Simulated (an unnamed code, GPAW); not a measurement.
## Geometry or basis: what sets the conductance of propane-1,3-diamine between two Ag chains

How well does propane-1,3-diamine between two Ag chains conduct once its atoms have relaxed, and how much do cheaper levels lose?

Program: GPAW 26.7.0 and the unnamed code. Level of theory: unnamed-code plane waves; relaxation of the junction with the lead ends held; PAW set soft_1, in the first sound run; inputs show where later runs differ. Results are calculated unless marked as measured.

## 1. Starting point

The cell holds 29 atoms: 14 Ag, 10 H, 2 N and 3 C. Cell: a = 10.041 Å, b = 9.000 Å, c = 43.128 Å, α = 90.0°, β = 90.0°, γ = 90.0°. Regions: left lead, 7 atoms (7 Ag); channel, 15 atoms (10 H, 2 N and 3 C); right lead, 7 atoms (7 Ag). Vacuum lies along a and b. The structure is stacked along c, and the current runs across the ab planes.

## 2. Relaxing the atoms

Transmission follows bond lengths closely, so the atoms between the held lead ends are relaxed first, from a slightly shaken start that lets symmetry break.

Contents of input.yaml:

```yaml
crystal:
  lattice:
    - [10.0409990091, 0.0, 0.0]
    - [0.0, 9.0, 0.0]
    - [0.0, 0.0, 43.128496436]
  atoms:
    - { symbol: Ag, position: [0.5, 0.5, 0.0308380795] }
    - { symbol: Ag, position: [0.5, 0.5, 0.0925142384] }
    - { symbol: Ag, position: [0.5, 0.5, 0.1541903973] }
    - { symbol: Ag, position: [0.5, 0.5, 0.2158665562] }
    - { symbol: Ag, position: [0.5, 0.5, 0.2775427151] }
    - { symbol: Ag, position: [0.4988291907, 0.5001664013, 0.3391039685] }
    - { symbol: Ag, position: [0.4994981494, 0.5002087196, 0.4007380293] }
    - { symbol: H, position: [0.3333312702, 0.4093720808, 0.4431754091] }
    - { symbol: H, position: [0.3304807118, 0.58926131, 0.4421848352] }
    - { symbol: "N", position: [0.3885614262, 0.4925578044, 0.4428496472] }
    - { symbol: H, position: [0.5372277755, 0.3994536046, 0.4701214567] }
    - { symbol: H, position: [0.540956844, 0.5999211822, 0.4710026396] }
    - { symbol: C, position: [0.4778218123, 0.5099412111, 0.4710267283] }
    - { symbol: H, position: [0.3241345027, 0.3946093467, 0.4988285616] }
    - { symbol: H, position: [0.3302249631, 0.6072673801, 0.5003104701] }
    - { symbol: C, position: [0.3883773657, 0.5018561328, 0.4985842639] }
    - { symbol: C, position: [0.4734734562, 0.4986479763, 0.5303854783] }
    - { symbol: H, position: [0.5367473691, 0.5992383693, 0.5299782266] }
    - { symbol: H, position: [0.5429367657, 0.4005404382, 0.5289966858] }
    - { symbol: "N", position: [0.3870472419, 0.503824904, 0.558014507] }
    - { symbol: H, position: [0.3309800842, 0.591234218, 0.5562485751] }
    - { symbol: H, position: [0.3318186952, 0.411960591, 0.5568834885] }
    - { symbol: Ag, position: [0.500188488, 0.503666586, 0.5995226273] }
    - { symbol: Ag, position: [0.4981690133, 0.5053824615, 0.6620155336] }
    - { symbol: Ag, position: [0.5, 0.5, 0.7224572849] }
    - { symbol: Ag, position: [0.5, 0.5, 0.7841334438] }
    - { symbol: Ag, position: [0.5, 0.5, 0.8458096027] }
    - { symbol: Ag, position: [0.5, 0.5, 0.9074857616] }
    - { symbol: Ag, position: [0.5, 0.5, 0.9691619205] }
kpoints:
  mp_grid: { grid: [1, 1, 2] }
hamiltonian:
  xc: pbe
  pseudopotentials: { kind: paw, paw: { folder: soft_1 } }
scf:
  occupations: { method: fermi_dirac, width: 0.1 }
relax:
  f_tol: 0.03
  max_steps: 80
  constraints: [{ sites: [0, 1, 2, 3, 4, 24, 25, 26, 27, 28] }]
```

The run is started by

```
$ dft run input.yaml --threads 4 --pin off --max-ram 8192MiB --backend cpu --events-out ev --progress --plain --runs-dir out
```

Numbers of over 12 decimals in the logs are rounded to 6 here.

The program printed:

```text
Engine: dft, aarch64-unknown-linux-gnu
Pseudopotentials: kind: paw
Pseudopotential: Ag, paw, valence charge 19, recommended cutoff 420 eV (normal), soft_1/Ag.paw
Pseudopotential: H, paw, valence charge 1, recommended cutoff 420 eV (normal), soft_1/H.paw
Pseudopotential: N, paw, valence charge 5, recommended cutoff 420 eV (normal), soft_1/N.paw
Pseudopotential: C, paw, valence charge 4, recommended cutoff 420 eV (normal), soft_1/C.paw
Functional definition: PBE
  parameter kappa = 0.804
  parameter beta = 0.066725
  exchange = pbe_x(kappa = kappa, mu = beta*pi^2/3)
  correlation = pbe_c(beta = beta)
Crystal: 29 atoms, lattice volume = 3897.479 Å³
Basis set: ecut = 420 eV, 76159 PW (Γ), exchange–correlation on 144×128×600 points (8 copies of the dense FFT grid, shifted against one another)
Bands: 179, of which v1, the nominal top of the filled ones, is band 149 counted from 1 (148 counted from 0)
Symmetry: 1 space group operations
Space group: P1 (ITA 1), of the structure as read, at distance tolerance 1.6e-4 Å
k-points: 2
Non-local potential: Ag, projectors of the file, l = 0: 3, l = 1: 2, l = 2: 2, l = 3: 1
Non-local potential: H, projectors of the file, l = 0: 2, l = 1: 1
Non-local potential: N, projectors of the file, l = 0: 2, l = 1: 2, l = 2: 1
Non-local potential: C, projectors of the file, l = 0: 2, l = 1: 2, l = 2: 1
PAW form: soft (Blöchl's): semilocal exchange-correlation on the pseudo side does not see the compensation charge
PAW one-centre angular grid: Ag, 590 points (default); XC on 64 Gauss nodes
PAW one-centre angular grid: H, 110 points (default); XC on 64 Gauss nodes
PAW one-centre angular grid: N, 110 points (default); XC on 64 Gauss nodes
PAW one-centre angular grid: C, 110 points (default); XC on 64 Gauss nodes
Initial density: superposition of atomic densities (neutral atoms: chi_scale 0, normalization atom)
Initial wavefunctions: pseudopotential atomic-orbital guess
Functional: x = pbe(κ = 0.804, μ = 0.219515), c = pbe(β = 0.066725)
SCF iter   1: F=—  HF=-107938.658470 eV  |F-HF|=—  |Δ(HF+E_count)|=         —  Δρ=2.37e-2  dr2=2.53e1  ethr=3.10e-3  ⟨swp⟩=9.0  Hψ=1783  notcnv=0  defer=1
preconditioner: auto → LDOS  [insulator: Δε(μ)=0.368 eV  Ē_g=6.992 eV  σ=0.100 eV  W_gap=0.73  n_scr=376 (ndim 8)  ℏωp=8.0 eV  f_vac=0.779  D(μ)=4.78/eV (n_scr^D=6)  ε∞_Penn≈2.3  β→1.0]
SCF iter   2: F=—  HF=-107939.085993 eV  |F-HF|=—  |Δ(HF+E_count)|=   4.28e-1  Δρ=2.51e-2  dr2=2.99e1  ethr=3.10e-3  ⟨swp⟩=6.0  Hψ=1079  notcnv=0  defer=37
SCF iter   3: F=—  HF=-107930.630986 eV  |F-HF|=—  |Δ(HF+E_count)|=    8.46e0  Δρ=2.58e-3  dr2=3.73e-1  ethr=3.10e-3  ⟨swp⟩=4.5  Hψ=1290  notcnv=0  defer=25
SCF iter   4: F=—  HF=-107930.541681 eV  |F-HF|=—  |Δ(HF+E_count)|=   8.93e-2  Δρ=1.05e-3  dr2=5.93e-2  ethr=1.25e-4  ⟨swp⟩=4.0  Hψ=651  notcnv=0  defer=25
SCF iter   5: F=—  HF=-107930.530565 eV  |F-HF|=—  |Δ(HF+E_count)|=   1.11e-2  Δρ=4.06e-4  dr2=8.81e-3  ethr=1.99e-5  ⟨swp⟩=2.0  Hψ=648  notcnv=0  defer=25
SCF iter   6: F=—  HF=-107930.529472 eV  |F-HF|=—  |Δ(HF+E_count)|=   1.09e-3  Δρ=1.18e-4  dr2=8.27e-4  ethr=2.96e-6  ⟨swp⟩=2.0  Hψ=557  notcnv=0  defer=25
SCF iter   7: F=—  HF=-107930.529547 eV  |F-HF|=—  |Δ(HF+E_count)|=   7.48e-5  Δρ=5.31e-5  dr2=1.45e-4  ethr=2.78e-7  ⟨swp⟩=2.0  Hψ=581  notcnv=0  defer=25
SCF iter   8: F=-107930.529583 eV  HF=-107930.529584 eV  |F-HF|=1.62e-6  |Δ(HF+E_count)|=   3.72e-5  Δρ=1.55e-5  dr2=1.60e-5  ethr=7.55e-9  ⟨swp⟩=3.0  Hψ=1457  notcnv=0
SCF 1 converged in 8 iterations: F = -107930.529583 eV  dr2 = 1.60e-5
  greatest PAW one-centre occupation: 1.001 electrons in one spin orbital (limit 2), on the Ag atom at site 6 (counted from 0), in its partial waves of l = 0
relax step   1: F+E_penalty+E_count = -107930.52958260 eV  Δ(F+E_penalty+E_count) = +0.000e0 eV  max|allowed force component| = 6.302e0 eV/Å  Δτ_max = 0.0000 Å  (8 SCF iters, dr2 threshold 2.25e-5 eV, accepted)
Initial density: handed on by an earlier stage of this run
Initial wavefunctions: those handed on with the density
iter 1 solved again at ethr=1.60e-4 eV; its pass at ethr=3.10e-3 eV (dr2=4.76e-1 eV) is discarded
SCF iter   1: F=—  HF=-107931.714784 eV  |F-HF|=—  |Δ(HF+E_count)|=         —  Δρ=4.94e-3  dr2=5.10e-1  ethr=1.60e-4  ⟨swp⟩=2.0  Hψ=1356  notcnv=0  defer=25
preconditioner: auto → LDOS  [insulator: Δε(μ)=0.347 eV  Ē_g=6.687 eV  σ=0.100 eV  W_gap=0.70  n_scr=376 (ndim 8)  ℏωp=8.0 eV  f_vac=0.795  D(μ)=5.10/eV (n_scr^D=6)  ε∞_Penn≈2.4  β→1.0]
SCF iter   2: F=—  HF=-107931.720015 eV  |F-HF|=—  |Δ(HF+E_count)|=   5.23e-3  Δρ=2.66e-3  dr2=2.73e-1  ethr=1.60e-4  ⟨swp⟩=3.0  Hψ=762  notcnv=0  defer=25
SCF iter   3: F=—  HF=-107931.635444 eV  |F-HF|=—  |Δ(HF+E_count)|=   8.46e-2  Δρ=7.77e-4  dr2=2.67e-2  ethr=9.17e-5  ⟨swp⟩=3.0  Hψ=641  notcnv=0  defer=25
SCF iter   4: F=—  HF=-107931.629378 eV  |F-HF|=—  |Δ(HF+E_count)|=   6.07e-3  Δρ=2.04e-4  dr2=1.56e-3  ethr=8.97e-6  ⟨swp⟩=3.0  Hψ=571  notcnv=0  defer=25
SCF iter   5: F=—  HF=-107931.629058 eV  |F-HF|=—  |Δ(HF+E_count)|=   3.20e-4  Δρ=6.39e-5  dr2=1.56e-4  ethr=5.25e-7  ⟨swp⟩=2.0  Hψ=648  notcnv=0  defer=25
SCF iter   6: F=-107931.629039 eV  HF=-107931.629038 eV  |F-HF|=9.42e-7  |Δ(HF+E_count)|=   1.95e-5  Δρ=1.42e-5  dr2=8.70e-6  ethr=3.36e-8  ⟨swp⟩=3.0  Hψ=1443  notcnv=0
SCF 2 converged in 6 iterations: F = -107931.629039 eV  dr2 = 8.70e-6
  greatest PAW one-centre occupation: 1.001 electrons in one spin orbital (limit 2), on the Ag atom at site 23 (counted from 0), in its partial waves of l = 0
relax step   2: F+E_penalty+E_count = -107931.62903910 eV  Δ(F+E_penalty+E_count) = -1.099e0 eV  max|allowed force component| = 1.432e0 eV/Å  Δτ_max = 0.1934 Å  (6 SCF iters, dr2 threshold 1.00e-4 eV, accepted)
SCF iter   1: F=—  HF=-107931.876674 eV  |F-HF|=—  |Δ(HF+E_count)|=         —  Δρ=2.51e-3  dr2=1.42e-1  ethr=8.16e-4  ⟨swp⟩=4.5  Hψ=952  notcnv=0  defer=25
preconditioner: auto → LDOS  [insulator: Δε(μ)=0.346 eV  Ē_g=6.704 eV  σ=0.100 eV  W_gap=0.70  n_scr=376 (ndim 8)  ℏωp=8.0 eV  f_vac=0.795  D(μ)=5.13/eV (n_scr^D=6)  ε∞_Penn≈2.4  β→1.0]
SCF iter   2: F=—  HF=-107931.884706 eV  |F-HF|=—  |Δ(HF+E_count)|=   8.03e-3  Δρ=1.34e-3  dr2=1.15e-1  ethr=4.77e-5  ⟨swp⟩=3.0  Hψ=752  notcnv=0  defer=25
SCF iter   3: F=—  HF=-107931.849354 eV  |F-HF|=—  |Δ(HF+E_count)|=   3.54e-2  Δρ=3.58e-4  dr2=6.60e-3  ethr=3.85e-5  ⟨swp⟩=3.0  Hψ=573  notcnv=0  defer=25
SCF iter   4: F=—  HF=-107931.848373 eV  |F-HF|=—  |Δ(HF+E_count)|=   9.81e-4  Δρ=1.11e-4  dr2=5.25e-4  ethr=2.22e-6  ⟨swp⟩=3.0  Hψ=639  notcnv=0  defer=25
SCF iter   5: F=-107931.848212 eV  HF=-107931.848281 eV  |F-HF|=6.85e-5  |Δ(HF+E_count)|=   9.20e-5  Δρ=4.32e-5  dr2=8.68e-5  ethr=3.36e-8  ⟨swp⟩=3.0  Hψ=1459  notcnv=0
SCF 3 converged in 5 iterations: F = -107931.848212 eV  dr2 = 8.68e-5
relax step   3: F+E_penalty+E_count = -107931.84821239 eV  Δ(F+E_penalty+E_count) = -2.192e-1 eV  max|allowed force component| = 4.724e-1 eV/Å  Δτ_max = 0.1947 Å  (5 SCF iters, dr2 threshold 1.00e-4 eV, accepted)
[...]
relax step   4: F+E_penalty+E_count = -107931.96574676 eV  Δ(F+E_penalty+E_count) = -1.175e-1 eV  max|allowed force component| = 2.457e-1 eV/Å  Δτ_max = 0.1956 Å  (6 SCF iters, dr2 threshold 1.39e-5 eV, accepted)
[...]
relax step   5: F+E_penalty+E_count = -107932.06589015 eV  Δ(F+E_penalty+E_count) = -1.001e-1 eV  max|allowed force component| = 1.466e-1 eV/Å  Δτ_max = 0.1951 Å  (6 SCF iters, dr2 threshold 6.57e-6 eV, accepted)
[...]
relax step   6: F+E_penalty+E_count = -107932.11109492 eV  Δ(F+E_penalty+E_count) = -4.520e-2 eV  max|allowed force component| = 7.122e-2 eV/Å  Δτ_max = 0.2000 Å  (6 SCF iters, dr2 threshold 5.81e-6 eV, accepted)
[...]
relax step   7: F+E_penalty+E_count = -107932.09480143 eV  Δ(F+E_penalty+E_count) = +1.629e-2 eV  max|allowed force component| = 2.772e-1 eV/Å  Δτ_max = 0.1258 Å  (7 SCF iters, dr2 threshold 1.20e-6 eV, rejected (line search))
[...]
relax step   8: F+E_penalty+E_count = -107932.12210049 eV  Δ(F+E_penalty+E_count) = -1.101e-2 eV  max|allowed force component| = 1.719e-2 eV/Å  Δτ_max = 0.0629 Å  (8 SCF iters, accepted)
SCF iter   1: F=—  HF=-107932.124499 eV  |F-HF|=—  |Δ(HF+E_count)|=         —  Δρ=9.19e-4  dr2=1.41e-2  ethr=3.16e-5  ⟨swp⟩=3.0  Hψ=871  notcnv=0  defer=19
preconditioner: auto → LDOS  [insulator: Δε(μ)=0.371 eV  Ē_g=6.669 eV  σ=0.100 eV  W_gap=0.73  n_scr=376 (ndim 8)  ℏωp=8.0 eV  f_vac=0.793  D(μ)=4.67/eV (n_scr^D=6)  ε∞_Penn≈2.4  β→1.0]
SCF iter   2: F=—  HF=-107932.124728 eV  |F-HF|=—  |Δ(HF+E_count)|=   2.29e-4  Δρ=3.23e-4  dr2=5.14e-3  ethr=4.75e-6  ⟨swp⟩=3.0  Hψ=618  notcnv=0  defer=19
SCF iter   3: F=—  HF=-107932.122921 eV  |F-HF|=—  |Δ(HF+E_count)|=   1.81e-3  Δρ=1.08e-4  dr2=4.18e-4  ethr=1.72e-6  ⟨swp⟩=3.0  Hψ=541  notcnv=0  defer=19
SCF iter   4: F=—  HF=-107932.122848 eV  |F-HF|=—  |Δ(HF+E_count)|=   7.25e-5  Δρ=3.60e-5  dr2=5.17e-5  ethr=1.40e-7  ⟨swp⟩=3.0  Hψ=632  notcnv=0  defer=19
SCF iter   5: F=—  HF=-107932.123122 eV  |F-HF|=—  |Δ(HF+E_count)|=   2.73e-4  Δρ=5.19e-6  dr2=9.55e-7  ethr=1.73e-8  ⟨swp⟩=2.0  Hψ=629  notcnv=0  defer=19
SCF iter   6: F=—  HF=-107932.123122 eV  |F-HF|=—  |Δ(HF+E_count)|=   1.12e-7  Δρ=2.03e-6  dr2=1.39e-7  ethr=3.36e-11  ⟨swp⟩=5.0  Hψ=1325  notcnv=0
SCF iter   7: F=-107932.123122 eV  HF=-107932.123122 eV  |F-HF|=1.09e-8  |Δ(HF+E_count)|=   5.04e-8  Δρ=6.49e-7  dr2=2.02e-8  ethr=3.36e-11  ⟨swp⟩=4.0  Hψ=1136  notcnv=0
SCF 9 converged in 7 iterations: F = -107932.123122 eV  dr2 = 2.02e-8
relax step   9: F+E_penalty+E_count = -107932.12312169 eV  Δ(F+E_penalty+E_count) = -1.021e-3 eV  max|allowed force component| = 1.324e-2 eV/Å  Δτ_max = 0.0345 Å  (7 SCF iters, accepted)
SCF converged after 7 iterations
Free energy (F): -107932.123122 eV
Harris-Foulkes:  -107932.123122 eV  (|F-HF|=1.09e-8)
Internal energy: -107931.958386 eV  (E = F + TS)
E sigma→0 (E₀):  -107932.040754 eV
Entropy (-TS):   -0.164736 eV (-5.681 meV/atom)
Fermi energy:    -2.853174 eV
--- Per-component energies (eV) ---
  E_band       = -8686.074757
  E_kinetic    = 7232.521256
  E_local      = -102795.625942  (includes V_loc(G=0)·N_el)
  E_nonlocal   = 609.797138
  E_hartree    = 48317.049924
  E_xc         = -2545.656128
  E_vxc        = -3213.258789  (∫ρ·V_xc dr)
  E_paw        = -55982.178286  (= ΣΔE_a)
  E_vpaw       = -7153.607217  (= ΣTr[D̂ρ^β])
  E_aug_tail   = -0.003602  (compensation charges beyond the density's cutoff)
  E_ewald      = -2767.862747
  E_smearing   = -0.164736  (= −TS)
  E_closure    = -0.000000  (closes the sum)
  Σ components = -107932.123122   (vs F -107932.123122, Δ=0.00e0)
--- Forces (eV/Å), atoms counted from 1 ---
  atom   1  Ag     0.00009398     0.00000722    -0.05757771
  atom   2  Ag    -0.00102926    -0.00004121     0.07007321
  atom   3  Ag    -0.00272978    -0.00014250    -0.09506476
  atom   4  Ag     0.03870138     0.00163443     0.16402828
  atom   5  Ag    -0.04563701    -0.00155627     0.04136558
  atom   6  Ag    -0.00175555    -0.00044334    -0.00209201
  atom   7  Ag     0.00222386    -0.00053916    -0.00004709
  atom   8  H      0.00476121    -0.00101445    -0.00300369
  atom   9  H      0.00490271     0.00191224    -0.00248160
  atom  10  N     -0.00758941    -0.00071242     0.01323643
  atom  11  H     -0.00202060     0.00364812    -0.00121237
  atom  12  H     -0.00212818    -0.00263721    -0.00034560
  atom  13  C      0.00797038     0.00119546    -0.00257850
  atom  14  H      0.00044585    -0.00015554    -0.00000625
  atom  15  H     -0.00030340    -0.00026546     0.00003079
  atom  16  C      0.00801851    -0.00122425     0.00142904
  atom  17  C      0.00861734     0.00072720    -0.00183119
  atom  18  H     -0.00236445    -0.00283178     0.00064841
  atom  19  H     -0.00182843     0.00379054     0.00132849
  atom  20  N     -0.00818076    -0.00088305    -0.01211810
  atom  21  H      0.00443848     0.00171459     0.00259925
  atom  22  H      0.00535662    -0.00052759     0.00303811
  atom  23  Ag     0.00223571    -0.00102287    -0.00007741
  atom  24  Ag    -0.00148854    -0.00086772     0.00235494
  atom  25  Ag    -0.04573431    -0.00370252    -0.04006135
  atom  26  Ag     0.03851334     0.00450077    -0.16424659
  atom  27  Ag    -0.00272686    -0.00044404     0.09516985
  atom  28  Ag    -0.00102287    -0.00010922    -0.07013377
  atom  29  Ag     0.00009436     0.00001235     0.05759452
  max |Σ_I F_I| component: 1.66e-4 eV/Å
--- Relaxed structure (9 steps of the walk, 8 accepted, 0 SCFs on fresh bases) ---
  F+E_penalty+E_count = -107932.12312169 eV   max|allowed force component| = 1.324e-2 eV/Å
  atoms:
    - { symbol: Ag, position: [0.5, 0.5, 0.030838] }
    - { symbol: Ag, position: [0.5, 0.5, 0.092514] }
    - { symbol: Ag, position: [0.5, 0.5, 0.154190] }
    - { symbol: Ag, position: [0.5, 0.5, 0.215867] }
    - { symbol: Ag, position: [0.5, 0.5, 0.277543] }
    - { symbol: Ag, position: [0.596021, 0.505025, 0.336468] }
    - { symbol: Ag, position: [0.491773, 0.501432, 0.391985] }
    - { symbol: H, position: [0.325273, 0.407990, 0.440288] }
    - { symbol: H, position: [0.323946, 0.589484, 0.440340] }
    - { symbol: N, position: [0.385925, 0.499288, 0.441121] }
    - { symbol: H, position: [0.528758, 0.402104, 0.469983] }
    - { symbol: H, position: [0.528405, 0.597808, 0.469881] }
    - { symbol: C, position: [0.463035, 0.499813, 0.470359] }
    - { symbol: H, position: [0.313067, 0.401584, 0.500123] }
    - { symbol: H, position: [0.312590, 0.598077, 0.499966] }
    - { symbol: C, position: [0.378541, 0.500026, 0.500061] }
    - { symbol: C, position: [0.462760, 0.500904, 0.529807] }
    - { symbol: H, position: [0.528094, 0.598942, 0.530163] }
    - { symbol: H, position: [0.528512, 0.403241, 0.530366] }
    - { symbol: N, position: [0.385396, 0.501384, 0.559006] }
    - { symbol: H, position: [0.323249, 0.591468, 0.559599] }
    - { symbol: H, position: [0.324910, 0.409978, 0.559978] }
    - { symbol: Ag, position: [0.491165, 0.506308, 0.608125] }
    - { symbol: Ag, position: [0.595670, 0.514659, 0.663585] }
    - { symbol: Ag, position: [0.5, 0.5, 0.722457] }
    - { symbol: Ag, position: [0.5, 0.5, 0.784133] }
    - { symbol: Ag, position: [0.5, 0.5, 0.845810] }
    - { symbol: Ag, position: [0.5, 0.5, 0.907486] }
    - { symbol: Ag, position: [0.5, 0.5, 0.969162] }
```

Run time: 3.5 min. Hardware: 4 threads of Arm Neoverse V1, shared host; peak memory 6 GiB.

Relaxation path:

| step | energy less that of the first step (eV) | largest force component (eV/Å) |
| --- | --- | --- |
| 1 | 0.0000 | 6.3021 |
| 2 | -1.0995 | 1.4323 |
| 3 | -1.3186 | 0.4724 |
| 4 | -1.4362 | 0.2457 |
| 5 | -1.5363 | 0.1466 |
| 6 | -1.5815 | 0.0712 |
| 7 | -1.5652 | 0.2772 |
| 8 | -1.5925 | 0.0172 |
| 9 | -1.5935 | 0.0132 |

Relaxation step 7 was tried and not accepted.

The atoms that moved most (Å):

| atom | dx | dy | dz | length |
| --- | --- | --- | --- | --- |
| Ag24 | 0.979 | 0.083 | 0.068 | 0.985 |
| Ag6 | 0.976 | 0.044 | -0.114 | 0.983 |
| Ag7 | -0.078 | 0.011 | -0.378 | 0.386 |
| Ag23 | -0.091 | 0.024 | 0.371 | 0.383 |
| H15 | -0.177 | -0.083 | -0.015 | 0.196 |
| C13 | -0.148 | -0.091 | -0.029 | 0.177 |
| H21 | -0.078 | 0.002 | 0.145 | 0.164 |
| H19 | -0.145 | 0.024 | 0.059 | 0.158 |

Numbers from this step:

* free energy: -107932.1231 eV
* smearing term TS: 0.1647 eV
* symmetry operations: 1

The relaxation lowered the energy of the cell by 1.59 eV.

(Continued in part 2 of 4.)

[Logs are printed without paths, hosts, clocks, repeated set-up lines and the standing remarks that a program may print on its own settings, such as how far it seeks lower states.]

[Hosts, paths, dates, database ids (printed as entryN), source tags and the programs' standing remarks are cut or masked in the printed files.]
